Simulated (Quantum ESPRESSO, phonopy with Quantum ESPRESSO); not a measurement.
**HfO2 (Fm-3m): a volume series of phonon spectra**

Which modes of HfO2 drive its thermal expansion?

Calculated with Quantum ESPRESSO 7.5; DFT PBE+D3(BJ), scalar-relativistic, plane waves, GBRV ultrasoft pseudopotentials.

Report form: the programs' logs are mostly left out.

### Step 1. The starting structure

Symmetry: Fm-3m, No. 225, cubic system. Conventional cell: a = 5.115 Å, b = 5.115 Å, c = 5.115 Å, α = 90.00°, β = 90.00°, γ = 90.00°. Nearest to Hf lie 8 O at 2.21 Å. O has 4 Hf at 2.21 Å nearest. Farther neighbours and most contacts between anions are not listed.

As a file:

```cif
data_structure
_symmetry_space_group_name_H-M 'P 1'
_symmetry_Int_Tables_number 1
_cell_length_a 3.6169
_cell_length_b 3.6169
_cell_length_c 3.6169
_cell_angle_alpha 60.000
_cell_angle_beta 60.000
_cell_angle_gamma 60.000
_cell_volume 33.46
loop_
_atom_site_label
_atom_site_type_symbol
_atom_site_fract_x
_atom_site_fract_y
_atom_site_fract_z
_atom_site_occupancy
Hf1 Hf 0.00000 0.00000 0.00000 1
O2 O 0.25000 0.25000 0.25000 1
O3 O 0.75000 0.75000 0.75000 1
```

### Step 2. Probe on a coarse mesh

Before spending time, one coarse run tells the gap and the pressure of the starting cell.

File probe.in:

```
&control
   calculation = 'scf'
   prefix = 'x'
   outdir = './tmp'
   pseudo_dir = './pseudo'
   tprnfor = .true.
   tstress = .true.
   verbosity = 'high'
/
&system
   ibrav = 0
   nat = 3
   ntyp = 2
   ecutwfc = 45.0
   ecutrho = 270.0
   occupations = 'smearing'
   smearing = 'gaussian'
   degauss = 0.01
   vdw_corr = 'grimme-d3'
   dftd3_version = 4
   dftd3_threebody = .false.
/
&electrons
   conv_thr = 1.0d-07
   mixing_beta = 0.7
   electron_maxstep = 100
/
ATOMIC_SPECIES
 Hf    178.4900  Hf.upf
 O      15.9990  O.upf
CELL_PARAMETERS angstrom
     0.000000000    2.557500000    2.557500000
     2.557500000    0.000000000    2.557500000
     2.557500000    2.557500000    0.000000000
ATOMIC_POSITIONS crystal
 Hf     0.000000000   0.000000000   0.000000000
 O      0.250000000   0.250000000   0.250000000
 O      0.750000000   0.750000000   0.750000000
K_POINTS automatic
 6 6 6 0 0 0
```

Started as:

```console
$ OMP_NUM_THREADS=1 mpirun -n 8 pw.x -nk 8 -in probe.in > probe.out
```

Run time: 2.4 s. Hardware: 8 MPI ranks of Arm Neoverse V1, shared host; 18 s of CPU time.

A gap read on the k-mesh alone can miss the band edges.

Numbers from this step:

```yaml
volume_per_atom: 11.15 Å³
pressure: -8.099 GPa
gap_on_the_k_mesh: 3.769 eV
```

The start is under -8.1 GPa at this level and looks like an insulator or semiconductor on this mesh.

### Step 3. Finding the static equilibrium

Phonons are second derivatives about a minimum, so cell and atoms are relaxed first, inside the symmetry of the start.

File relax.in:

```
&control
   calculation = 'vc-relax'
   prefix = 'x'
   outdir = './tmp'
   pseudo_dir = './pseudo'
   tprnfor = .true.
   tstress = .true.
   forc_conv_thr = 2.0d-05
   etot_conv_thr = 1.0d-07
   nstep = 40
/
&system
   ibrav = 0
   nat = 3
   ntyp = 2
   ecutwfc = 45.0
   ecutrho = 270.0
   occupations = 'fixed'
   nbnd = 14
   vdw_corr = 'grimme-d3'
   dftd3_version = 4
   dftd3_threebody = .false.
/
&electrons
   conv_thr = 1.0d-11
   mixing_beta = 0.7
   electron_maxstep = 100
/
&ions
/
&cell
   press_conv_thr = 0.1
/
ATOMIC_SPECIES
 Hf    178.4900  Hf.upf
 O      15.9990  O.upf
CELL_PARAMETERS angstrom
     0.000000000    2.557500000    2.557500000
     2.557500000    0.000000000    2.557500000
     2.557500000    2.557500000    0.000000000
ATOMIC_POSITIONS crystal
 Hf     0.000000000   0.000000000   0.000000000
 O      0.250000000   0.250000000   0.250000000
 O      0.750000000   0.750000000   0.750000000
K_POINTS automatic
 8 8 8 0 0 0
```

Started as:

```console
$ OMP_NUM_THREADS=1 mpirun -n 8 pw.x -nk 8 -in relax.in > relax.out
```

It took 18 s on 8 MPI ranks.

Step by step:

```csv
step,energy less that of the first step (eV),largest force (eV/Å),volume (Å³)
1,0.0000,0.0000,33.46
2,-0.0277,0.0000,32.08
3,-0.0294,0.0000,32.35
4,-0.0294,0.0000,32.34
5,-0.0294,0.0000,32.34
6,-0.0268,0.0000,32.34
```

| conventional cell, symmetrised | before | after | change |
| --- | --- | --- | --- |
| a (Å) | 5.115 | 5.057 | -1.1 % |
| b (Å) | 5.115 | 5.057 | -1.1 % |
| c (Å) | 5.115 | 5.057 | -1.1 % |
| volume (Å³/atom) | 11.15 | 10.78 | -3.3 % |

Final coordinates:

```xyz
3
Lattice="0.0000 2.5287 2.5287 2.5287 0.0000 2.5287 2.5287 2.5287 0.0000" Properties=species:S:1:pos:R:3 pbc="T T T"
Hf    0.0000    0.0000    0.0000
O     1.2643    1.2643    1.2643
O     3.7930    3.7930    3.7930
```

This step gave:

```yaml
volume_per_atom: 10.78 Å³
pressure: 0.05000 GPa
gap_on_the_k_mesh: 3.860 eV
```

After the last step pw.x solved the final cell once more on a basis chosen for it, which moves the energy without moving the atoms.

### Step 4. Self-consistent run

A tight ground state at this cell gives the energy of this member; its pressure is the stress at this cutoff, which can carry an offset from the finite basis.

File scf.in:

```
&control
   calculation = 'scf'
   prefix = 'x'
   outdir = './tmp'
   pseudo_dir = './pseudo'
   tprnfor = .true.
   tstress = .true.
/
&system
   ibrav = 0
   nat = 3
   ntyp = 2
   ecutwfc = 45.0
   ecutrho = 270.0
   occupations = 'fixed'
   nbnd = 14
   vdw_corr = 'grimme-d3'
   dftd3_version = 4
   dftd3_threebody = .false.
/
&electrons
   conv_thr = 1.0d-12
   mixing_beta = 0.7
   electron_maxstep = 100
/
ATOMIC_SPECIES
 Hf    178.4900  Hf.upf
 O      15.9990  O.upf
CELL_PARAMETERS angstrom
     0.000000000    2.528688049    2.528688049
     2.528688049    0.000000000    2.528688049
     2.528688049    2.528688049    0.000000000
ATOMIC_POSITIONS crystal
 Hf     0.000000000   0.000000000   0.000000000
 O      0.250000000   0.250000000   0.250000000
 O      0.750000000   0.750000000   0.750000000
K_POINTS automatic
 8 8 8 0 0 0
```

Started as:

```console
$ OMP_NUM_THREADS=1 mpirun -n 8 pw.x -nk 8 -in scf.in > scf.out
```

Wall time 5.5 s (8 MPI ranks).

On a basis chosen for the relaxed cell the pressure is 0.050 GPa, small enough for phonons.

### Step 5. Ph1.000 field d3hess

File d3hess.in:

```
&input
   prefix = 'x'
   outdir = './tmp'
   step = 0.001
/
```

Started as:

```console
$ d3hess.x -in d3hess.in > d3hess.out
```

Wall time 3.7 s (1 thread).

### Step 6. Born charges and dielectric tensor

In a polar crystal the Born charges and ε∞ give the long-range dipole term that a finite supercell misses. They are those of this k-mesh and were not tested on a denser one; where the gap is small they converge slowly, and the LO modes with them.

File ph.in:

```
phonons
&inputph
   prefix = 'x'
   outdir = './tmp'
   fildyn = 'x.dyn'
   tr2_ph = 1.0d-18
   epsil = .true.
/
0.000000000 0.000000000 0.000000000
```

scf.in is that of step 4.

Started as:

```console
$ OMP_NUM_THREADS=1 mpirun -n 8 ph.x -nk 8 -in ph.in > ph.out
```

Elapsed: 70 s, on 8 MPI ranks.

ε∞:

```
5.18 0.00 0.00
0.00 5.18 0.00
0.00 0.00 5.18
```

Born charge (rows field, columns displacement), before the sum rule (e), principal values of the symmetric part by kind of site:

```
atom  atoms with these values    low  middle   high   mean
 Hf1                        1   5.51    5.51   5.51   5.51
  O2                        2  -2.76   -2.76  -2.76  -2.76
```

In full for O2:

```
-2.76  0.00  0.00
 0.00 -2.76  0.00
 0.00  0.00 -2.76
```

The Born charges sum to zero within 8.2e-4 e; the rest is removed before use. Acoustic frequencies in this log differ from zero by the error of the sum rule, which ph.x does not impose.

### Step 7. A displaced supercell

One atom (for the harmonic constants) or a pair of atoms (for the cubic ones) is moved by a few hundredths of an ångström; the forces on all atoms give a column of force constants. The threshold is tight because the forces are small.

System of this step: HfO2. The structure is orthorhombic, space group Imm2 (No. 44). Conventional cell: a = 7.152 Å, b = 10.115 Å, c = 7.152 Å, α = 90.00°, β = 90.00°, γ = 90.00°. Nearest to Hf lie 8 O at 2.17 to 2.21 Å. Nearest to Hf lie 8 O at 2.19 Å. Hf has 8 O at 2.19 Å nearest. Nearest to O lie 4 Hf at 2.17 to 2.19 Å. Farther neighbours and most contacts between anions are not listed.

File disp-00001.in:

```
&control
   calculation = 'scf'
   prefix = 'x'
   outdir = './tmp'
   pseudo_dir = './pseudo'
   tprnfor = .true.
   disk_io = 'none'
/
&system
   ibrav = 0
   nat = 24
   ntyp = 2
   ecutwfc = 45.0
   ecutrho = 270.0
   occupations = 'fixed'
   nbnd = 98
   vdw_corr = 'grimme-d3'
   dftd3_version = 4
   dftd3_threebody = .false.
/
&electrons
   conv_thr = 1.0d-11
   mixing_beta = 0.7
   electron_maxstep = 100
/
ATOMIC_SPECIES
 Hf    178.4900  Hf.upf
 O      15.9990  O.upf
CELL_PARAMETERS angstrom
     0.000000000    5.057376098    5.057376098
     5.057376098    0.000000000    5.057376098
     5.057376098    5.057376098    0.000000000
ATOMIC_POSITIONS crystal
 Hf     0.002796339   0.000000000   0.000000000
 Hf     0.500000000   0.000000000   0.000000000
 Hf     0.000000000   0.500000000   0.000000000
 Hf     0.500000000   0.500000000   0.000000000
 Hf     0.000000000   0.000000000   0.500000000
 Hf     0.500000000   0.000000000   0.500000000
 Hf     0.000000000   0.500000000   0.500000000
 Hf     0.500000000   0.500000000   0.500000000
 O      0.125000000   0.125000000   0.125000000
 O      0.625000000   0.125000000   0.125000000
 O      0.125000000   0.625000000   0.125000000
 O      0.625000000   0.625000000   0.125000000
 O      0.125000000   0.125000000   0.625000000
 O      0.625000000   0.125000000   0.625000000
 O      0.125000000   0.625000000   0.625000000
 O      0.625000000   0.625000000   0.625000000
 O      0.375000000   0.375000000   0.375000000
 O      0.875000000   0.375000000   0.375000000
 O      0.375000000   0.875000000   0.375000000
 O      0.875000000   0.875000000   0.375000000
 O      0.375000000   0.375000000   0.875000000
 O      0.875000000   0.375000000   0.875000000
 O      0.375000000   0.875000000   0.875000000
 O      0.875000000   0.875000000   0.875000000
K_POINTS automatic
 3 3 3 0 0 0
```

Started as:

```console
$ OMP_NUM_THREADS=1 mpirun -n 4 pw.x -nk 4 -in disp-00001.in > disp-00001.out
```

Run time: 2.5 min. Hardware: 4 MPI ranks.

This step gave:

```yaml
gap_on_the_k_mesh: 3.859 eV
```

Force by atom:

```csv
atom,x (eV/Å),y (eV/Å),z (eV/Å),size
Hf1,0.000,-0.214,-0.214,0.303
Hf2,0.000,0.129,0.129,0.182
Hf3,0.063,-0.064,0.066,0.111
Hf4,-0.063,0.066,-0.064,0.111
Hf5,0.063,0.066,-0.064,0.111
Hf6,-0.063,-0.064,0.066,0.111
Hf7,0.000,0.003,0.003,0.004
Hf8,0.000,-0.006,-0.006,0.008
O9,-0.008,0.014,0.014,0.021
O10,0.013,0.009,0.009,0.018
O11,0.000,0.022,0.022,0.031
O12,0.000,-0.014,-0.014,0.020
O13,0.000,0.022,0.022,0.031
O14,0.000,-0.014,-0.014,0.020
O15,-0.015,0.002,0.002,0.015
O16,0.015,0.001,0.001,0.016
O17,0.015,0.002,0.002,0.015
O18,-0.015,0.001,0.001,0.016
O19,0.000,-0.014,-0.014,0.020
O20,0.000,0.022,0.022,0.031
O21,0.000,-0.014,-0.014,0.020
O22,0.000,0.022,0.022,0.031
O23,0.008,0.014,0.014,0.021
O24,-0.013,0.009,0.009,0.018
```

At this level the gap is 3.86 eV on the k-mesh of the self-consistent run, which can miss the band edges.

### Step 8. Forces on a displaced cell

disp-00002.in, as its differences from disp-00001.in of step 7:

```diff
@@ -33,3 +33,3 @@
 ATOMIC_POSITIONS crystal
- Hf     0.002796339   0.000000000   0.000000000
+ Hf     0.000000000   0.000000000   0.000000000
  Hf     0.500000000   0.000000000   0.000000000
@@ -41,3 +41,3 @@
  Hf     0.500000000   0.500000000   0.500000000
- O      0.125000000   0.125000000   0.125000000
+ O      0.127796339   0.125000000   0.125000000
  O      0.625000000   0.125000000   0.125000000
```

Started as:

```console
$ OMP_NUM_THREADS=1 mpirun -n 4 pw.x -nk 4 -in disp-00002.in > disp-00002.out
```

It took 3.7 min on 4 MPI ranks.

### Step 9. Phonons, V/V0 1

This step: DFT PBE+D3(BJ), scalar-relativistic, plane waves, GBRV ultrasoft pseudopotentials (phonopy with Quantum ESPRESSO 4.10.0 / 7.5).

Wall time 3.7 min (8 threads); 25 min of CPU time.

Numbers from this step:

```
point group                  : m-3m
highest frequency            : 696.5 cm⁻¹
lowest frequency on the path : -215.8 cm⁻¹
```

Phonopy, LO-TO term from ph.x's tensors. The phonon branches at the labelled points (cm⁻¹):

```csv
point,branch 1,branch 2,branch 3,branch 4,branch 5,branch 6,branch 7,branch 8,branch 9
Γ,0,0,0,243,243,584,584,584,623
halfway,74,74,192,285,285,396,582,582,663
X,-216,99,99,256,304,304,568,568,696
halfway,-184,100,115,245,314,319,564,572,688
U,-39,101,146,217,342,353,550,581,666
jump to K,-38,101,146,217,342,353,550,581,666
halfway,95,96,164,274,411,493,500,598,611
Γ,0,0,0,243,243,584,584,584,623
halfway,81,81,141,340,340,547,547,549,604
L,90,90,194,409,409,507,517,517,592
halfway,97,147,190,301,308,454,502,611,617
W,102,175,178,186,186,472,472,636,637
halfway,-149,100,129,236,276,366,544,589,680
X,-216,99,99,256,304,304,568,568,696
```

The modes has structure finer than the step of the table below, so its rows give means over 25 cm⁻¹, whole bins alone (the curve runs from -220 to 727 cm⁻¹). Peaks (cm⁻¹: height): Hf 95.5: 0.0520, 190.8: 0.0215; O 298.0: 0.0153, 584.0: 0.0296.

Phonopy on the run's constants, 19x19x19 mesh, Gaussian sigma 6.8 cm⁻¹. Table of modes by wavenumber; means over each step; values in 1/cm⁻¹/cell:

```
wavenumber (cm⁻¹)       Hf        O
             -200        0   3.5e-4
             -175        0   4.3e-4
             -150        0   7.1e-4
             -125        0   4.5e-4
             -100        0   5.1e-4
              -75        0   3.8e-4
              -50        0   2.9e-4
              -25   1.0e-6   4.7e-4
                0   2.4e-5   2.0e-4
               25   3.6e-4   7.9e-5
               50  0.00228   3.8e-4
               75   0.0154   7.2e-4
              100   0.0386   1.0e-3
              125   0.0129  0.00138
              150   0.0109  0.00168
              175   0.0138  0.00226
              200   0.0150  0.00320
              225  0.00613  0.00316
              250  0.00219  0.00607
              275   3.6e-4   0.0118
              300   2.6e-4   0.0148
              325   1.8e-4   0.0118
              350   1.4e-4   0.0107
              375   1.1e-4   0.0104
              400   8.0e-5   0.0107
              425   6.8e-5  0.00892
              450   7.6e-5  0.00914
              475   3.8e-5  0.00634
              500   2.2e-5   0.0103
              525   1.5e-5   0.0133
              550   3.0e-5   0.0140
              575   5.3e-5   0.0238
              600   3.2e-4   0.0248
              625   5.5e-4   0.0174
              650   2.1e-4   0.0104
              675   6.9e-5  0.00617
              700   4.2e-6  0.00129
```

No LO-TO term. Modes at Γ, with each element's share of the kinetic energy:

```
mode  frequency (cm⁻¹)  symmetry  Hf %  O %
   1               0.0       T1u    85   15
   2               0.0       T1u    85   15
   3               0.0       T1u    85   15
   4             243.2       T1u    15   85
   5             243.2       T1u    15   85
   6             243.2       T1u    15   85
   7             583.6       T2g     0  100
   8             583.6       T2g     0  100
   9             583.6       T2g     0  100
```

Displacements in mode 4 (243.2 cm⁻¹), the largest set to 1:
```
Hf1 -0.11 -0.18 -0.10
O2   0.63  1.00  0.55
O3   0.63  1.00  0.55
```

Displacements in mode 8 (583.6 cm⁻¹), the largest set to 1:
```
Hf1  0.00  0.00  0.00
O2  -0.10  0.28 -1.00
O3   0.10 -0.28  1.00
```

The lowest frequency on the path is -216 cm⁻¹, so the cell is unstable here and gives no valid free energy.

The time given is that of the 2 pw.x runs on displaced cells behind this step.

### Step 10. Ground state at this cell, V/V0 1.015

This step: DFT PBE+D3(BJ), scalar-relativistic, plane waves, GBRV ultrasoft pseudopotentials (Quantum ESPRESSO 7.5).

System of this step: HfO2. Symmetry: Fm-3m, No. 225, cubic system. Conventional cell: a = 5.083 Å, b = 5.083 Å, c = 5.083 Å, α = 90.00°, β = 90.00°, γ = 90.00°. Hf has 8 O at 2.20 Å nearest. Nearest to O lie 4 Hf at 2.20 Å. Farther neighbours and most contacts between anions are not listed.

Edit scf.in of step 6 so:

```diff
@@ -29,5 +29,5 @@
 CELL_PARAMETERS angstrom
-     0.000000000    2.528688049    2.528688049
-     2.528688049    0.000000000    2.528688049
-     2.528688049    2.528688049    0.000000000
+     0.000000000    2.541268794    2.541268794
+     2.541268794    0.000000000    2.541268794
+     2.541268794    2.541268794    0.000000000
 ATOMIC_POSITIONS crystal
```

Started as:

```console
$ OMP_NUM_THREADS=1 mpirun -n 8 pw.x -nk 8 -in scf.in > scf.out
```

Elapsed: 4.8 s, on 8 MPI ranks.

At this level the gap is 3.82 eV on the k-mesh of the self-consistent run, which can miss the band edges.

### Step 11. Ph1.015 field d3hess

d3hess.in is that of step 5.

Started as:

```console
$ d3hess.x -in d3hess.in > d3hess.out
```

Run time: 3.7 s. Hardware: 1 thread.

### Step 12. Zone-centre response

ph.in is that of step 6.

scf.in is that of step 10.

Started as:

```console
$ OMP_NUM_THREADS=1 mpirun -n 8 ph.x -nk 8 -in ph.in > ph.out
```

It took 72 s on 8 MPI ranks.

The Born charges sum to zero within 8.4e-4 e; the rest is removed before use. Acoustic frequencies in this log differ from zero by the error of the sum rule, which ph.x does not impose.

### Step 13. A displaced supercell

System of this step: HfO2. Symmetry: Imm2, No. 44, orthorhombic system. The conventional cell has a = 7.188 Å, b = 10.165 Å, c = 7.188 Å, α = 90.00°, β = 90.00°, γ = 90.00°. Nearest to Hf lie 8 O at 2.18 to 2.22 Å. Nearest to Hf lie 8 O at 2.20 Å. Nearest to O lie 4 Hf at 2.18 to 2.20 Å. Farther neighbours and most contacts between anions are not listed.

Edit disp-00001.in of step 7 so:

```diff
@@ -29,7 +29,7 @@
 CELL_PARAMETERS angstrom
-     0.000000000    5.057376098    5.057376098
-     5.057376098    0.000000000    5.057376098
-     5.057376098    5.057376098    0.000000000
+     0.000000000    5.082537587    5.082537587
+     5.082537587    0.000000000    5.082537587
+     5.082537587    5.082537587    0.000000000
 ATOMIC_POSITIONS crystal
- Hf     0.002796339   0.000000000   0.000000000
+ Hf     0.002782495   0.000000000   0.000000000
  Hf     0.500000000   0.000000000   0.000000000
```

Started as:

```console
$ OMP_NUM_THREADS=1 mpirun -n 4 pw.x -nk 4 -in disp-00001.in > disp-00001.out
```

The job ended after 2.6 min (4 MPI ranks; 10 min of CPU time).

### Step 14. Phonons, V/V0 1.015

This step: DFT PBE+D3(BJ), scalar-relativistic, plane waves, GBRV ultrasoft pseudopotentials (phonopy with Quantum ESPRESSO 4.10.0 / 7.5).

Elapsed: 4.2 min, on 8 threads.

The lowest frequency on the path is -225 cm⁻¹, so the cell is unstable here and gives no valid free energy. The highest zone-centre mode (no LO–TO term) moved by -2.2 % for a volume change of +1.5 %.

The time given is that of the 2 pw.x runs on displaced cells behind this step.

### Step 15. Self-consistent run, V/V0 0.985

This step: DFT PBE+D3(BJ), scalar-relativistic, plane waves, GBRV ultrasoft pseudopotentials (Quantum ESPRESSO 7.5).

System of this step: HfO2. Symmetry: Fm-3m, No. 225, cubic system. The conventional cell has a = 5.032 Å, b = 5.032 Å, c = 5.032 Å, α = 90.00°, β = 90.00°, γ = 90.00°. Nearest to Hf lie 8 O at 2.18 Å. O has 4 Hf at 2.18 Å nearest. Farther neighbours and most contacts between anions are not listed.

Edit scf.in of step 12 so:

```diff
@@ -29,5 +29,5 @@
 CELL_PARAMETERS angstrom
-     0.000000000    2.541268794    2.541268794
-     2.541268794    0.000000000    2.541268794
-     2.541268794    2.541268794    0.000000000
+     0.000000000    2.515980859    2.515980859
+     2.515980859    0.000000000    2.515980859
+     2.515980859    2.515980859    0.000000000
 ATOMIC_POSITIONS crystal
```

Started as:

```console
$ OMP_NUM_THREADS=1 mpirun -n 8 pw.x -nk 8 -in scf.in > scf.out
```

It took 4.6 s on 8 MPI ranks; 36 s of CPU time.

The run ends at a pressure of 4.11 GPa.

### Step 16. Ph0.985 field d3hess

d3hess.in is that of step 11.

Started as:

```console
$ d3hess.x -in d3hess.in > d3hess.out
```

It took 3.7 s on 1 thread.

### Step 17. Zone-centre response

ph.in is that of step 12.

scf.in is that of step 15.

Started as:

```console
$ OMP_NUM_THREADS=1 mpirun -n 8 ph.x -nk 8 -in ph.in > ph.out
```

Elapsed: 70 s, on 8 MPI ranks.

The Born charges sum to zero within 7.9e-4 e; the rest is removed before use. Acoustic frequencies in this log differ from zero by the error of the sum rule, which ph.x does not impose.

### Step 18. A displaced supercell

System of this step: HfO2. Symmetry: Imm2, No. 44, orthorhombic system. The conventional cell has a = 7.116 Å, b = 10.064 Å, c = 7.116 Å, α = 90.00°, β = 90.00°, γ = 90.00°. Nearest to Hf lie 8 O at 2.16 to 2.20 Å. Nearest to Hf lie 8 O at 2.18 Å. Hf has 8 O at 2.18 Å nearest. Nearest to O lie 4 Hf at 2.16 to 2.18 Å. Farther neighbours and most contacts between anions are not listed.

Edit disp-00001.in of step 13 so:

```diff
@@ -29,7 +29,7 @@
 CELL_PARAMETERS angstrom
-     0.000000000    5.082537587    5.082537587
-     5.082537587    0.000000000    5.082537587
-     5.082537587    5.082537587    0.000000000
+     0.000000000    5.031961719    5.031961719
+     5.031961719    0.000000000    5.031961719
+     5.031961719    5.031961719    0.000000000
 ATOMIC_POSITIONS crystal
- Hf     0.002782495   0.000000000   0.000000000
+ Hf     0.002810462   0.000000000   0.000000000
  Hf     0.500000000   0.000000000   0.000000000
```

Started as:

```console
$ OMP_NUM_THREADS=1 mpirun -n 4 pw.x -nk 4 -in disp-00001.in > disp-00001.out
```

It took 2.5 min on 4 MPI ranks; 9.8 min of CPU time.

(Continued in part 2 of 2.)

[Logs are printed without paths, hosts, clocks, repeated set-up lines and the standing remarks that a program may print on its own settings, such as how far it seeks lower states.]

[Hosts, paths, dates, database ids (printed as entryN), source tags and the programs' standing remarks are cut or masked in the printed files.]

[A step with changed settings may run another functional than the one named; its input shows which.]

[Of the runs on displaced cells, only some may be shown.]
